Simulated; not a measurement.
# What other settings do to the phonons of BeHg2 (built on the sites of a database entry of CaHg2), part 2 of 2

Aim: a phonon run on BeHg2 (built on the sites of a database entry of CaHg2) at the usual settings, then tests of other inputs against it.

DFT PBEsol, scalar-relativistic, plane waves, PAW.

So far, highest frequency on the path or at a solved wavevector (cm⁻¹): step 3 (response at finite wavevector) 166.

The structure was built from a prototype and need not be the compound's stable phase.

### 4. Test: the unrelaxed cell

The change under test: the unrelaxed cell. Away from rest the second derivatives are not those of a minimum. Against the base run the input also has a 2×2×2 q mesh and a cap on SCF iterations.

input.yaml reads:

```yaml
crystal:
  lattice:
    - [4.21165, 0.0, 0.0]
    - [-2.10582, 3.6474, 0.0]
    - [0.0, 0.0, 3.0475]
  atoms:
    - { symbol: Be, position: [0.0, 0.0, 0.0] }
    - { symbol: Hg, position: [0.33333333, 0.66666667, 0.5] }
    - { symbol: Hg, position: [0.66666667, 0.33333333, 0.5] }
kpoints:
  mp_grid: { grid: [12, 12, 16] }
hamiltonian:
  xc: pbesol
scf:
  occupations: { method: methfessel_paxton, width: 0.2 }
  max_iter: 70
output:
  eigenvalues: true
phonons:
  method: dfpt
  qmesh: [2, 2, 2]
  temperatures: { t_max: 1000, t_step: 50 }
  qpath:
    path:
      - [[0.0, 0.0, 0.0], [0.5, 0.0, 0.0], [0.33333333, 0.33333333, 0.0], [0.0, 0.0, 0.0], [0.0, 0.0, 0.5], [0.5, 0.0, 0.5], [0.33333333, 0.33333333, 0.5], [0.0, 0.0, 0.5]]
      - [[0.5, 0.0, 0.5], [0.5, 0.0, 0.0]]
      - [[0.33333333, 0.33333333, 0.5], [0.33333333, 0.33333333, 0.0]]
    npoints: 10
```

Command:

```bash
$ dft run input.yaml --threads 8 --pin off --max-ram 14336MiB --backend cpu --events-out ev --progress --plain --runs-dir out
```

Numbers of over 12 decimals in the logs are rounded to 6 here.

The program printed:

```text
[...]
Crystal: 3 atoms, lattice volume = 46.814 Å³
Basis set: ecut = 420 eV, 917 PW (Γ), exchange–correlation on 60×60×48 points (8 copies of the dense FFT grid, shifted against one another)
Bands: 26, of which v1, the nominal top of the filled ones, is band 21 counted from 1 (20 counted from 0)
Symmetry: 24 space group operations
k-points: 171 of 2304
[...]
SCF iter   1: F=—  HF=-27423.150802 eV  |F-HF|=—  |Δ(HF+E_count)|=         —  Δρ=4.34e-3  dr2=9.07e-3  ethr=1.77e-3  ⟨swp⟩=5.1  Hψ=17443  notcnv=0
[...]
SCF iter  10: F=-27423.150689 eV  HF=-27423.150689 eV  |F-HF|=3.64e-12  |Δ(HF+E_count)|=  3.64e-12  S|Δr|=    0.00e0  Δρ=8.38e-9  dr2=2.12e-14  ethr=1.00e-12  ⟨swp⟩=7.5  Hψ=19869  notcnv=0
SCF 1 converged in 10 iterations: F = -27423.150689 eV  dr2 = 2.12e-14
[...]
SCF iter   3: F=-27423.150689 eV  HF=-27423.150689 eV  |F-HF|=7.28e-12  |Δ(HF+E_count)|=  1.46e-11  S|Δr|=    0.00e0  Δρ=1.19e-7  dr2=6.14e-12  ethr=1.00e-12  ⟨swp⟩=2.0  Hψ=11720  notcnv=0
SCF 2 converged in 3 iterations: F = -27423.150689 eV  dr2 = 6.14e-12
[...]
WARN: eigensolver did not converge (k=36): 1 band(s) unlocked after 20 sweeps at ethr=1.57e-12 eV (storage-precision floor; scheduled 1.00e-12 eV) (lowest unlocked band 25, counted from 0; max residual 1.83e-5 eV among the unlocked bands, 1.83e-5 eV over every band; other slots of this pass that fall short are told together in one closing line; warning suppressed until the next SCF loop or pass starts)
[...]
SCF converged after 10 iterations
[...]
Free energy (F): -27423.150689 eV
[...]
Internal energy: -27423.151488 eV  (E = F + TS)
E sigma→0 (E₀):  -27423.150889 eV
Entropy (-TS):   0.000798 eV (0.266 meV/atom)
Fermi energy:    18.157164 eV
[...]
--- Band table (eV; the first three rows and the last of 171) ---
  k-point 0: bands = [... 17 lower, 11.0496, 11.0496, 19.6221, 20.0176, 20.0176, 20.1697, 20.1697, 21.5878, ... 1 higher]
  k-point 1: bands = [... 17 lower, 11.0228, 11.0228, 19.6395, 20.0593, 20.0593, 20.2844, 20.2844, 21.1989, ... 1 higher]
  k-point 2: bands = [... 17 lower, 10.9465, 10.9465, 19.6350, 20.1801, 20.1801, 20.3058, 20.6170, 20.6170, ... 1 higher]
  k-point 170: bands = [... 17 lower, 12.4670, 14.8970, 15.2419, 15.2419, 17.0551, 17.0551, 18.3462, 24.9094, ... 1 higher]
[...]
ASR residual: 4.700e-5 → 0.000e0 eV/Å²; symmetrization residual: 2.292e-6 eV/Å²
  ASR residual per site (eV/Å²): 4.70e-5 1.37e-5 1.37e-5
  Γ frequencies (cm⁻¹): -149.41 -111.81 0.00 0.00 0.00 174.10 174.10 258.05 258.05
--- Phonons (arbitrary-q DFPT): 4 irreducible q on the 2×2×2 mesh ---
[...]
interpolated dispersion: 93 rows × 9 modes
[...]
```

Elapsed: 1.7 min, on 8 threads of AMD EPYC 9R45, shared host; peak memory 2.1 GiB; 8.4 min of CPU time.

The run finished. A setting was moved off its sound value on purpose, so it serves as a test and not as the result.

The fault put into the input: phonons at the unrelaxed input cell.

### 5. Test: symmetry off

The change under test: symmetry off. The result should not change, only the cost. Against the base run the input also has no q mesh.

input.yaml reads:

```yaml
crystal:
  lattice:
    - [4.9530874352, -3.3949e-06, 0.0]
    - [-2.4765407775, 4.2895012435, 0.0]
    - [0.0, 0.0, 2.7426324271]
  atoms:
    - { symbol: Be, position: [0.0, 0.0, 0.0] }
    - { symbol: Hg, position: [0.3333333333, 0.6666666667, 0.5] }
    - { symbol: Hg, position: [0.6666666667, 0.3333333333, 0.5] }
  symmetry: { detect: false }
kpoints:
  mp_grid: { grid: [12, 12, 16] }
hamiltonian:
  xc: pbesol
scf:
  occupations: { method: methfessel_paxton, width: 0.2 }
output:
  eigenvalues: true
phonons:
  method: dfpt
```

The program printed:

```text
[...]
Crystal: 3 atoms, lattice volume = 58.271 Å³
Basis set: ecut = 420 eV, 1131 PW (Γ), exchange–correlation on 72×72×40 points (8 copies of the dense FFT grid, shifted against one another)
Bands: 26, of which v1, the nominal top of the filled ones, is band 21 counted from 1 (20 counted from 0)
Symmetry: 1 space group operations
k-points: 1156 of 2304 (time reversal used)
[...]
SCF iter   1: F=—  HF=-27424.531199 eV  |F-HF|=—  |Δ(HF+E_count)|=         —  Δρ=3.84e-3  dr2=1.12e-2  ethr=1.77e-3  ⟨swp⟩=5.1  Hψ=117595  notcnv=0
[...]
SCF iter   9: F=-27424.529281 eV  HF=-27424.529281 eV  |F-HF|=1.09e-11  |Δ(HF+E_count)|=    0.00e0  S|Δr|=    0.00e0  Δρ=3.93e-8  dr2=1.06e-12  ethr=1.00e-12  ⟨swp⟩=6.6  Hψ=127232  notcnv=0
[...]
SCF 1 converged in 9 iterations: F = -27424.529281 eV  dr2 = 1.06e-12
[...]
SCF converged after 9 iterations
[...]
Free energy (F): -27424.529281 eV
[...]
Internal energy: -27424.529369 eV  (E = F + TS)
E sigma→0 (E₀):  -27424.529303 eV
Entropy (-TS):   0.000088 eV (0.029 meV/atom)
Fermi energy:    13.417056 eV
[...]
--- Band table (eV; the first three rows and the last of 1156) ---
  k-point 0: bands = [... 17 lower, 7.2110, 7.2110, 12.9296, 13.0081, 13.9739, 13.9739, 14.2145, 14.2145, ... 1 higher]
  k-point 1: bands = [... 17 lower, 7.1552, 7.1552, 12.9728, 13.0493, 14.1225, 14.1225, 14.2868, 14.2868, ... 1 higher]
  k-point 2: bands = [... 17 lower, 7.0020, 7.0020, 13.1039, 13.1778, 14.4971, 14.4971, 14.5417, 14.5417, ... 1 higher]
  k-point 1155: bands = [... 17 lower, 7.5406, 11.5581, 12.2144, 12.5411, 13.6683, 15.8643, 15.9657, 16.1570, ... 1 higher]
[...]
k mesh reduced under 1 symmetry operation, with k and −k counted as one. Each operation leaves every solved perturbation unchanged. A smaller set is not used because the run's symmetry group and k mesh have no further operation
  ASR residual: 3.143e-5 → 0.000e0 eV/Å²; symmetrization residual: 1.809e-6 eV/Å²
  ASR residual per site (eV/Å²): 2.97e-5 3.14e-5 2.32e-5
  Γ frequencies (cm⁻¹): -119.16 -119.16 -91.31 -23.60 0.00 0.00 0.00 105.39 105.39
[...]
```

Elapsed: 2.2 min, on 8 threads; peak memory 4.2 GiB; 10 min of CPU time.

Numbers from this step:

```yaml
sum_rule_residual_before_enforcement: 3.14e-5 eV/Å²
```

Patterns of degenerate modes are one choice out of their space. Modes at Γ, with each element's share of the kinetic energy (negative means imaginary):

| mode | frequency (cm⁻¹) | symmetry | Be % | Hg % |
| --- | --- | --- | --- | --- |
| 1 | -119.2 | E1u | 98 | 2 |
| 2 | -119.2 | E1u | 98 | 2 |
| 3 | -91.3 | A2u | 98 | 2 |
| 4 | -23.6 | B1g | 0 | 100 |
| 5 | 0.0 | acoustic | 2 | 98 |
| 6 | 0.0 | acoustic | 2 | 98 |
| 7 | 0.0 | acoustic | 2 | 98 |
| 8 | 105.4 | E2g | 0 | 100 |
| 9 | 105.4 | E2g | 0 | 100 |

With symmetry off the modes at Γ move by less than 0.1 cm⁻¹.

### 6. Summary of results

```json
{"highest optical mode at the zone centre (no LO-TO term), base": "105 cm⁻¹", "lowest optical zone-centre mode, base": "-119 cm⁻¹", "highest optical mode at the zone centre (no LO-TO term), symmetry off": "105 cm⁻¹", "lowest optical zone-centre mode, symmetry off": "-119 cm⁻¹"}
```

In words: Of the tests that ran, the largest move (293.3 cm⁻¹) comes with the unrelaxed cell. With the unrelaxed cell the modes at Γ move by up to 293.3 cm⁻¹, and the result is not to be trusted. With symmetry off the modes at Γ move by less than 0.1 cm⁻¹. The base run itself has imaginary modes: it ran to its end, but the structure is not a minimum. With no gap, or one that is small against the smearing, the frequencies hang on the k mesh and the smearing, most of all near Kohn anomalies. Spin-orbit coupling is left out, which can matter for the heavy elements here. The starting cell was built on a prototype and not taken from a measurement, so the phase need not exist. These are harmonic frequencies at zero temperature: anharmonic shifts, linewidths and thermal expansion are left out.

[Logs are printed without paths, hosts, clocks, repeated set-up lines and the standing remarks that a program may print on its own settings, such as how far it seeks lower states.]

[Hosts, paths, dates, database ids (printed as entryN), source tags and the programs' standing remarks are cut or masked in the printed files.]
